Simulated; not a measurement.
# SnO2 (Cassiterite, P4_2/mnm): a volume series of phonon spectra

Wanted: mode Grüneisen parameters of SnO2 (Cassiterite) and a free-energy fit over volumes.

Program: an electronic-structure code. Level of theory: DFT LDA, scalar-relativistic, plane waves, PAW; PAW set soft_1. Results are calculated unless marked as measured.

### Step 1. Starting point

Symmetry: P4_2/mnm, No. 136, tetragonal system. The conventional cell has a = 4.738 Å, b = 4.738 Å, c = 3.187 Å, α = 90.00°, β = 90.00°, γ = 90.00°. Nearest to Sn lie 6 O at 2.05 to 2.06 Å. Nearest to O lie 3 Sn at 2.05 to 2.06 Å. Farther neighbours and most contacts between anions are not listed.

As a file:

```cif
data_structure
_symmetry_space_group_name_H-M 'P 1'
_symmetry_Int_Tables_number 1
_cell_length_a 4.7380
_cell_length_b 4.7380
_cell_length_c 3.1865
_cell_angle_alpha 90.000
_cell_angle_beta 90.000
_cell_angle_gamma 90.000
_cell_volume 71.53
loop_
_atom_site_label
_atom_site_type_symbol
_atom_site_fract_x
_atom_site_fract_y
_atom_site_fract_z
_atom_site_occupancy
Sn1 Sn 0.00000 0.00000 0.00000 1
Sn2 Sn 0.50000 0.50000 0.50000 1
O3 O 0.30710 0.30710 0.00000 1
O4 O 0.19290 0.80710 0.50000 1
O5 O 0.69290 0.69290 0.00000 1
O6 O 0.80710 0.19290 0.50000 1
```

### Step 2. A first coarse run

A cheap single point shows whether the cell is a metal or an insulator and how far it is from rest; that sets the k-mesh and the occupations of what follows.

input.yaml

```yaml
crystal:
  lattice:
    - [4.738, 0.0, 0.0]
    - [0.0, 4.738, 0.0]
    - [0.0, 0.0, 3.1865]
  atoms:
    - { symbol: Sn, position: [0.0, 0.0, 0.0] }
    - { symbol: Sn, position: [0.5, 0.5, 0.5] }
    - { symbol: O, position: [0.3071, 0.3071, 0.0] }
    - { symbol: O, position: [0.1929, 0.8071, 0.5] }
    - { symbol: O, position: [0.6929, 0.6929, 0.0] }
    - { symbol: O, position: [0.8071, 0.1929, 0.5] }
kpoints:
  mp_grid: { grid: [4, 4, 6] }
hamiltonian:
  xc: lda
  pseudopotentials: { kind: paw, paw: { folder: soft_1 }, xc_functional: pbe }
scf:
  occupations: { method: gaussian, width: 0.1 }
  lower_state_search: "off"
output:
  forces: true
  stress: true
  eigenvalues: true
```

The run is started by

```
$ dft run input.yaml --threads 18 --pin off --max-ram 92160MiB --backend cuda --events-out ev --progress --plain --runs-dir out
```

Numbers of over 12 decimals in the logs are rounded to 6 here.

The program printed:

```text
Engine: dft, aarch64-unknown-linux-gnu
Pseudopotentials: kind: paw
Pseudopotential: Sn, paw, valence charge 14, recommended cutoff 420 eV (normal), soft_1/Sn.paw
Pseudopotential: O, paw, valence charge 6, recommended cutoff 420 eV (normal), soft_1/O.paw
Functional definition: SPW92
  exchange = slater_x
  correlation = pw_c
device memory: the entry about to start is reckoned to put 1.2 GiB on a device that reports 182.5 GiB free
GPU FFT provider: cuFFT
GPU libraries: cuBLAS 13.8.1, cuFFT 12.4.0, cuSOLVER 12.3.2
GPU matrix products: emulated (plane waves: as basis.precision tells), large ones in fixed point in workspaces of 1.00 GiB
Crystal: 6 atoms, lattice volume = 71.533 Å³
Basis set: ecut = 420 eV, 1411 PW (Γ)
Bands: 32, of which v1, the nominal top of the filled ones, is band 26 counted from 1 (25 counted from 0)
Symmetry: 16 space group operations
Space group: P42/mnm (ITA 136), of the structure as read, at distance tolerance 4.2e-5 Å
k-points: 24 of 96
Non-local potential: Sn, projectors of the file, l = 0: 2, l = 1: 2, l = 2: 2, l = 3: 1
Non-local potential: O, projectors of the file, l = 0: 2, l = 1: 2, l = 2: 1
PAW form: soft (Blöchl's): semilocal exchange-correlation on the pseudo side does not see the compensation charge
PAW frozen core: Sn, regenerated for the run's functional, and the local potential with it (the file was generated under x = pbe(κ = 0.804, μ = 0.219515), c = pbe(β = 0.066725))
PAW frozen core: O, regenerated for the run's functional, and the local potential with it (the file was generated under x = pbe(κ = 0.804, μ = 0.219515), c = pbe(β = 0.066725))
PAW one-centre angular grid: Sn, 590 points (default); XC on 64 Gauss nodes
PAW one-centre angular grid: O, 110 points (default); XC on 64 Gauss nodes
Initial density: superposition of atomic densities (chi_scale 0.1, normalization cell, long waves kept (reshape's long-wave potential 0.00 eV rms))
Initial wavefunctions: pseudopotential atomic-orbital guess
GPU buffer pool allocated for 24576 grid points (all kernels)
GPU transforms: local potential and band sums: pruned to the plane-wave sphere, on 32×32×24
Functional: x = slater, c = lda
SCF iter   1: F=—  HF=-13981.254370 eV  |F-HF|=—  |Δ(HF+E_count)|=         —  Δρ=6.92e-2  dr2=2.59e0  ethr=3.10e-3  ⟨swp⟩=6.2  Hψ=3555  notcnv=0
preconditioner: auto → Resta (q_TF=auto, 2.587 Å⁻¹)  ε∞=3.5  [insulator: Δε(μ)=1.575 eV  Ē_g=19.952 eV  σ=0.100 eV  W_gap=1.00  n_scr=18 (ndim 8)  ℏωp=31.7 eV  f_vac=0.000  D(μ)=0.00/eV (n_scr^D=0)  ε∞_Penn≈3.5]
SCF iter   2: F=—  HF=-13980.713221 eV  |F-HF|=—  |Δ(HF+E_count)|=   5.41e-1  Δρ=3.48e-2  dr2=6.47e-1  ethr=3.10e-3  ⟨swp⟩=3.0  Hψ=1679  notcnv=0  defer=48
SCF iter   3: F=—  HF=-13980.536822 eV  |F-HF|=—  |Δ(HF+E_count)|=   1.76e-1  Δρ=4.81e-3  dr2=1.46e-2  ethr=1.24e-3  ⟨swp⟩=2.4  Hψ=1196  notcnv=0  defer=48
SCF iter   4: F=—  HF=-13980.535861 eV  |F-HF|=—  |Δ(HF+E_count)|=   9.60e-4  Δρ=1.01e-3  dr2=4.42e-4  ethr=2.82e-5  ⟨swp⟩=2.8  Hψ=1305  notcnv=0
automatic band count: iteration 4 solves 30 bands in place of 32: the levels show a gap, and the empty bands left out lie too high to hold charge; the band table lists the bands solved (type scf.n_extra_bands for more)
SCF iter   5: F=—  HF=-13980.535843 eV  |F-HF|=—  |Δ(HF+E_count)|=   1.85e-5  Δρ=2.10e-4  dr2=2.44e-5  ethr=8.51e-7  ⟨swp⟩=2.0  Hψ=999  notcnv=0
SCF iter   6: F=—  HF=-13980.536037 eV  |F-HF|=—  |Δ(HF+E_count)|=   1.94e-4  Δρ=4.64e-5  dr2=1.49e-6  ethr=4.70e-8  ⟨swp⟩=2.0  Hψ=1084  notcnv=0
SCF iter   7: F=-13980.536036 eV  HF=-13980.536036 eV  |F-HF|=4.09e-9  |Δ(HF+E_count)|=   6.85e-7  Δρ=8.55e-6  dr2=5.25e-8  ethr=1.92e-10  ⟨swp⟩=7.8  Hψ=3635  notcnv=0
SCF 1 converged in 7 iterations: F = -13980.536036 eV  dr2 = 5.25e-8
  greatest PAW one-centre occupation: 0.997 electrons in one spin orbital (limit 2), on the Sn atom at site 0 (counted from 0), in its partial waves of l = 2
SCF converged after 7 iterations
Free energy (F): -13980.536036 eV
Harris-Foulkes:  -13980.536036 eV  (|F-HF|=4.09e-9)
Internal energy: -13980.536036 eV  (E = F + TS)
E sigma→0 (E₀):  -13980.536036 eV
Fermi energy:    9.765453 eV
--- Per-component energies (eV) ---
  E_band       = -129.291726
  E_kinetic    = 1016.744560
  E_local      = -3173.224300  (includes V_loc(G=0)·N_el)
  E_nonlocal   = 518.386559
  E_hartree    = 1436.796857
  E_xc         = -529.892514
  E_vxc        = -523.022187  (∫ρ·V_xc dr)
  E_paw        = -9067.736888  (= ΣΔE_a)
  E_vpaw       = -841.771564  (= ΣTr[D̂ρ^β])
  E_aug_tail   = 0.004001  (compensation charges beyond the density's cutoff)
  E_ewald      = -4182.851779
  E_core_change = 1.237468  (= ΣΔE_core)
  E_smearing   = -0.000000  (= −TS)
  E_closure    = -0.000000  (closes the sum)
  Σ components = -13980.536036   (vs F -13980.536036, Δ=0.00e0)
--- Forces (eV/Å), atoms counted from 1 ---
  atom   1  Sn    -0.00000000    -0.00000000     0.00000000
  atom   2  Sn    -0.00000000    -0.00000000    -0.00000000
  atom   3  O     -0.10350362    -0.10350362     0.00000000
  atom   4  O      0.10350362    -0.10350362    -0.00000000
  atom   5  O      0.10350362     0.10350362    -0.00000000
  atom   6  O     -0.10350362     0.10350362     0.00000000
  max |Σ_I F_I| component: 4.16e-17 eV/Å
--- Stress (GPa, compression-positive) ---
       -1.370754       0.000000       0.000000
        0.000000      -1.370754       0.000000
        0.000000       0.000000      -0.459256
  P = ⅓ Tr σ = -1.0669 GPa (-10.669 kbar)
--- Band table (eV; the first three rows and the last of 24) ---
  k-point 0: bands = [... 22 lower, 7.9417, 8.3985, 8.3985, 9.1957, 10.3352, 15.1100, 15.3133, 15.3133]
  k-point 1: bands = [... 22 lower, 7.0014, 8.4215, 8.4215, 8.9595, 11.8325, 15.6187, 16.4021, 16.4021]
  k-point 2: bands = [... 22 lower, 6.7278, 8.1876, 8.1876, 8.3252, 13.8573, 15.9277, 17.7698, 18.3727]
  k-point 23: bands = [... 22 lower, 8.2013, 8.2013, 8.3526, 8.3526, 13.9138, 13.9138, 17.8004, 17.8004]
```

The job ended after 1.5 s (1 × NVIDIA GB200 with 18 threads of Arm Neoverse V2, shared host; peak memory 1.1 GiB; 2.2 s of CPU time).

Reading the cycles: dr2 is the Hartree energy of the density residual (eV), the measure of convergence; HF is the Harris–Foulkes estimate of the energy, which meets the free energy F at convergence.

A gap read on the k-mesh alone can miss the band edges.

Numbers from this step:

```yaml
pressure: -1.067 GPa
gap_on_the_k_mesh: 1.139 eV
volume_per_atom: 11.92 Å³/atom
```

Force by atom:

| atom | x (eV/Å) | y (eV/Å) | z (eV/Å) | size |
| --- | --- | --- | --- | --- |
| Sn1 | 0.000 | 0.000 | 0.000 | 0.000 |
| Sn2 | 0.000 | 0.000 | 0.000 | 0.000 |
| O3 | -0.104 | -0.104 | 0.000 | 0.146 |
| O4 | 0.104 | -0.104 | 0.000 | 0.146 |
| O5 | 0.104 | 0.104 | 0.000 | 0.146 |
| O6 | -0.104 | 0.104 | 0.000 | 0.146 |

The start is under -1.1 GPa at this level and looks like an insulator or semiconductor on this mesh.

### Step 3. Finding the static equilibrium

Phonons are second derivatives about a minimum, so cell and atoms are relaxed first, inside the symmetry of the start.

Edit input.yaml of step 2 so:

```diff
@@ -13,3 +13,3 @@
 kpoints:
-  mp_grid: { grid: [4, 4, 6] }
+  mp_grid: { grid: [6, 6, 8] }
 hamiltonian:
@@ -18,3 +18,3 @@
 scf:
-  occupations: { method: gaussian, width: 0.1 }
+  occupations: { method: gaussian, width: 0.02 }
   lower_state_search: "off"
@@ -24 +24,6 @@
   eigenvalues: true
+relax:
+  adjacent_minimum: "off"
+  f_tol: 0.005
+  max_steps: 80
+  cell: { stress_tol: 0.05 }
```

The program printed:

```text
[...]
Crystal: 6 atoms, lattice volume = 71.533 Å³
Basis set: ecut = 420 eV, 1411 PW (Γ)
Bands: 32, of which v1, the nominal top of the filled ones, is band 26 counted from 1 (25 counted from 0)
Symmetry: 16 space group operations
[...]
k-points: 50 of 288
[...]
SCF iter   1: F=—  HF=-13981.255052 eV  |F-HF|=—  |Δ(HF+E_count)|=         —  Δρ=6.93e-2  dr2=2.60e0  ethr=3.10e-3  ⟨swp⟩=6.6  Hψ=7213  notcnv=0
[...]
SCF iter   2: F=—  HF=-13980.713803 eV  |F-HF|=—  |Δ(HF+E_count)|=   5.41e-1  Δρ=3.47e-2  dr2=6.44e-1  ethr=3.10e-3  ⟨swp⟩=3.0  Hψ=3499  notcnv=0  defer=100
[...]
SCF iter   7: F=-13980.537506 eV  HF=-13980.537506 eV  |F-HF|=1.74e-9  |Δ(HF+E_count)|=   3.99e-7  Δρ=6.94e-6  dr2=3.57e-8  ethr=1.92e-10  ⟨swp⟩=11.6  Hψ=8383  notcnv=0
SCF 1 converged in 7 iterations: F = -13980.537506 eV  dr2 = 3.57e-8
[...]
relax step   1: F+E_penalty+E_count = -13980.53750567 eV  Δ(F+E_penalty+E_count) = +0.000e0 eV  max|allowed force component| = 1.038e-1 eV/Å  Δτ_max = 0.0000 Å  P = -1.045 GPa  Ω = 71.533 Å³  (7 SCF iters, dr2 threshold 1.00e-7 eV, accepted)
[...]
Crystal: 6 atoms, lattice volume = 71.148 Å³
[...]
iter 1 solved again at ethr=1.44e-6 eV; its pass at ethr=3.10e-3 eV (dr2=7.49e-4 eV) is discarded
[...]
SCF iter   2: F=—  HF=-13980.542096 eV  |F-HF|=—  |Δ(HF+E_count)|=   1.17e-4  Δρ=4.52e-4  dr2=7.90e-5  ethr=1.39e-6  ⟨swp⟩=2.0  Hψ=2181  notcnv=0
[...]
SCF iter   4: F=-13980.542181 eV  HF=-13980.542181 eV  |F-HF|=7.12e-8  |Δ(HF+E_count)|=   4.64e-6  Δρ=2.43e-5  dr2=3.86e-7  ethr=1.15e-9  ⟨swp⟩=5.2  Hψ=8130  notcnv=0
SCF 2 converged in 4 iterations: F = -13980.542181 eV  dr2 = 3.86e-7
[...]
relax step   2: F+E_penalty+E_count = -13980.54218061 eV  Δ(F+E_penalty+E_count) = -4.675e-3 eV  max|allowed force component| = 3.850e-2 eV/Å  Δτ_max = 0.0050 Å  P = -0.041 GPa  Ω = 71.148 Å³  energy of the carried Pulay correction = +1.323e-3 eV  (4 SCF iters, dr2 threshold 6.00e-7 eV, accepted)
[...]
relax step   3: F+E_penalty+E_count = -13980.54345161 eV  Δ(F+E_penalty+E_count) = -1.271e-3 eV  max|allowed force component| = 9.298e-3 eV/Å  Δτ_max = 0.0015 Å  P = +0.141 GPa  Ω = 71.026 Å³  energy of the carried Pulay correction = +1.744e-3 eV  (4 SCF iters, dr2 threshold 6.00e-7 eV, accepted)
[...]
relax step   4: F+E_penalty+E_count = -13980.54335227 eV  Δ(F+E_penalty+E_count) = +9.933e-5 eV  max|allowed force component| = 3.151e-3 eV/Å  Δτ_max = 0.0006 Å  P = -0.028 GPa  Ω = 71.067 Å³  energy of the carried Pulay correction = +1.602e-3 eV  (4 SCF iters, dr2 threshold 1.91e-7 eV, accepted)
[...]
relax step   5: F+E_penalty+E_count = -13980.54171672 eV  Δ(F+E_penalty+E_count) = +1.636e-3 eV  max|allowed force component| = 3.068e-3 eV/Å  Δτ_max = 0.0000 Å  P = -0.067 GPa  Ω = 71.067 Å³  stress off target by 7.24e-2 GPa  SCF on the basis re-selected at this cell (its energy is not comparable with the rows above)  (5 SCF iters)
[...]
relax step   6: F+E_penalty+E_count = -13980.54179558 eV  Δ(F+E_penalty+E_count) = -7.886e-5 eV  max|allowed force component| = 1.166e-5 eV/Å  Δτ_max = 0.0002 Å  P = -0.001 GPa  Ω = 71.046 Å³  energy of the carried Pulay correction = +7.312e-5 eV  (4 SCF iters, dr2 threshold 1.31e-8 eV, accepted)
[...]
SCF 7 converged in 4 iterations: F = -13980.541737 eV  dr2 = 3.42e-11
relax step   7: F+E_penalty+E_count = -13980.54173664 eV  Δ(F+E_penalty+E_count) = +5.893e-5 eV  max|allowed force component| = 2.060e-5 eV/Å  Δτ_max = 0.0000 Å  P = -0.002 GPa  Ω = 71.046 Å³  stress off target by 2.10e-3 GPa  SCF on the basis re-selected at this cell (its energy is not comparable with the rows above)  (4 SCF iters)
basis re-selected at this cell: Δ(F+E_penalty+E_count) = +5.893e-5 eV, ΔP = -0.001 GPa vs the last step (what re-selecting the basis moved, of the pressure what is left beyond the Pulay correction that the steps carried, after the strain that the cell walked since its last selection, with what the two solves' SCF thresholds leave and, on support functions, any second-order correction that the steps lacked; it is no m [...]
SCF converged after 4 iterations
Free energy (F): -13980.541737 eV
[...]
Internal energy: -13980.541737 eV  (E = F + TS)
E sigma→0 (E₀):  -13980.541737 eV
Fermi energy:    9.895364 eV
[...]
--- Forces (eV/Å), atoms counted from 1 ---
  atom   1  Sn     0.00000000     0.00000000     0.00000000
  atom   2  Sn    -0.00000000     0.00000000     0.00000000
  atom   3  O     -0.00002060    -0.00002060    -0.00000000
  atom   4  O      0.00002060    -0.00002060    -0.00000000
  atom   5  O      0.00002060     0.00002060     0.00000000
  atom   6  O     -0.00002060     0.00002060     0.00000000
  max |Σ_I F_I| component: 3.47e-18 eV/Å
--- Stress (GPa, compression-positive) ---
       -0.002097      -0.000000       0.000000
       -0.000000      -0.002097       0.000000
        0.000000       0.000000      -0.000905
  P = ⅓ Tr σ = -0.0017 GPa (-0.017 kbar)
--- Band table (eV; the first three rows and the last of 50) ---
  k-point 0: bands = [... 22 lower, 8.0375, 8.5021, 8.5021, 9.3033, 10.4874, 15.2735, 15.4131, 15.4131, ... 2 higher]
  k-point 1: bands = [... 22 lower, 7.4484, 8.5374, 8.5374, 9.1664, 11.4475, 15.5956, 16.0694, 16.0694, ... 2 higher]
  k-point 2: bands = [... 22 lower, 6.7767, 8.4357, 8.4357, 8.7799, 13.0429, 16.0746, 17.5047, 17.5047, ... 2 higher]
  k-point 49: bands = [... 22 lower, 8.3185, 8.3185, 8.4584, 8.4584, 14.0331, 14.0331, 17.9766, 17.9766, ... 2 higher]
--- Relaxed structure (5 steps of the walk, 5 accepted, 2 SCFs on fresh bases) ---
  F+E_penalty+E_count = -13980.54173664 eV   max|allowed force component| = 2.060e-5 eV/Å   (the final SCF, on the basis selected at the relaxed cell)
  cell:  # Å, volume = 71.0463 Å³
    - [4.720187, 0, 0]
    - [0, 4.720187, 0]
    - [0, 0, 3.188766]
  atoms:
    - { symbol: Sn, position: [0, 0, 0] }
    - { symbol: Sn, position: [0.5, 0.5, 0.500000] }
    - { symbol: O, position: [0.306075, 0.306075, 0] }
    - { symbol: O, position: [0.193925, 0.806075, 0.500000] }
    - { symbol: O, position: [0.693925, 0.693925, 0] }
    - { symbol: O, position: [0.806075, 0.193925, 0.500000] }
```

It took 4.3 s on 1 × NVIDIA GB200 with 18 threads; peak memory 1.1 GiB.

The steps of the relaxation:

| step | energy less that of the first step (eV) | largest force component (eV/Å) | pressure (GPa) | volume (Å³) |
| --- | --- | --- | --- | --- |
| 1 | 0.0000 | 0.1038 | -1.05 | 71.53 |
| 2 | -0.0047 | 0.0385 | -0.04 | 71.15 |
| 3 | -0.0059 | 0.0093 | 0.14 | 71.03 |
| 4 | -0.0058 | 0.0032 | -0.03 | 71.07 |
| 5 | -0.0042 | 0.0031 | -0.07 | 71.07 |
| 6 | -0.0043 | 0.0000 | 0.00 | 71.05 |
| 7* | -0.0042 | 0.0000 | 0.00 | 71.05 |

Relaxation steps marked * repeat the geometry before them on a plane-wave basis chosen anew for their cell, so energy and pressure can jump there. The log counts 2 steps on a newly chosen plane-wave basis, not all of them marked here; energy and pressure can jump at such steps.

The run keeps the 16 symmetry operations that it works with, so distortions that break them were not tested.

| conventional cell, symmetrised | before | after | change |
| --- | --- | --- | --- |
| a (Å) | 4.738 | 4.720 | -0.4 % |
| b (Å) | 4.738 | 4.720 | -0.4 % |
| c (Å) | 3.187 | 3.189 | +0.1 % |
| volume (Å³/atom) | 11.92 | 11.84 | -0.7 % |

Numbers from this step:

```yaml
pressure: -0.001700 GPa
gap_on_the_k_mesh: 1.184 eV
volume_per_atom: 11.84 Å³/atom
```

The relaxation ends with a largest force component of 2.1e-5 eV/Å and a pressure of 0.00 GPa.

### Step 4. Relaxing to small residual forces and stress

The thresholds are tightened for a last relaxation ahead of the phonons, and where mesh or smearing change with them the cell follows.

input.yaml, the sections that differ from step 3:

```yaml
crystal:
  lattice:
    - [4.720187475, 0.0, 0.0]
    - [0.0, 4.720187475, 0.0]
    - [0.0, 0.0, 3.1887663524]
  atoms:
    - { symbol: Sn, position: [0.0, 0.0, 0.0] }
    - { symbol: Sn, position: [0.5, 0.5, 0.5] }
    - { symbol: O, position: [0.3060749531, 0.3060749531, 0.0] }
    - { symbol: O, position: [0.1939250469, 0.8060749531, 0.5] }
    - { symbol: O, position: [0.6939250469, 0.6939250469, 0.0] }
    - { symbol: O, position: [0.8060749531, 0.1939250469, 0.5] }
scf:
  occupations: { method: fixed }
  lower_state_search: "off"
relax:
  adjacent_minimum: "off"
  f_tol: 0.001
  max_steps: 60
  cell: { stress_tol: 0.01 }
# kpoints, hamiltonian, output: as in step 3
```

The program printed:

```text
[...]
GPU FFT provider: cuFFT
GPU libraries: cuBLAS 13.8.1, cuFFT 12.4.0, cuSOLVER 12.3.2
[...]
Crystal: 6 atoms, lattice volume = 71.046 Å³
Basis set: ecut = 420 eV, 1411 PW (Γ)
Bands: 32, of which v1, the nominal top of the filled ones, is band 26 counted from 1 (25 counted from 0)
Symmetry: 16 space group operations
[...]
k-points: 50 of 288
[...]
cell:  # Å, volume = 71.0463 Å³
    - [4.720187475, 0.0, 0.0]
    - [0.0, 4.720187475, 0.0]
    - [0.0, 0.0, 3.1887663524]
  atoms:
    - { symbol: Sn, position: [0.0, 0.0, 0.0] }
    - { symbol: Sn, position: [0.5, 0.5, 0.5] }
    - { symbol: O, position: [0.3060749531, 0.3060749531, 0.0] }
    - { symbol: O, position: [0.1939250469, 0.8060749531, 0.5] }
    - { symbol: O, position: [0.6939250469, 0.6939250469, 0.0] }
    - { symbol: O, position: [0.8060749531, 0.1939250469, 0.5] }
[key lines of the parts left out:]
SCF converged after 6 iterations
Free energy (F): -13980.541737 eV
Fermi energy:    9.303328 eV
P = ⅓ Tr σ = -0.0017 GPa (-0.017 kbar)
```

Elapsed: 2.1 s, on 1 × NVIDIA GB200 with 18 threads; peak memory 1.1 GiB.

Little changed from the start: no atom moved by 0.005 Å and no cell edge by 0.1 %.

This step gave:

| Quantity | Value |
| --- | --- |
| pressure | -0.001697 GPa |

The residual pressure is -0.0017 GPa, small enough for phonons.

(Continued in part 2 of 4.)

[Logs are printed without paths, hosts, clocks, repeated set-up lines and the standing remarks that a program may print on its own settings, such as how far it seeks lower states.]

[Hosts, paths, dates, database ids (printed as entryN), source tags and the programs' standing remarks are cut or masked in the printed files.]

[A step with changed settings may run another functional than the one named; its input shows which.]

[Of the runs on displaced cells, only some may be shown.]
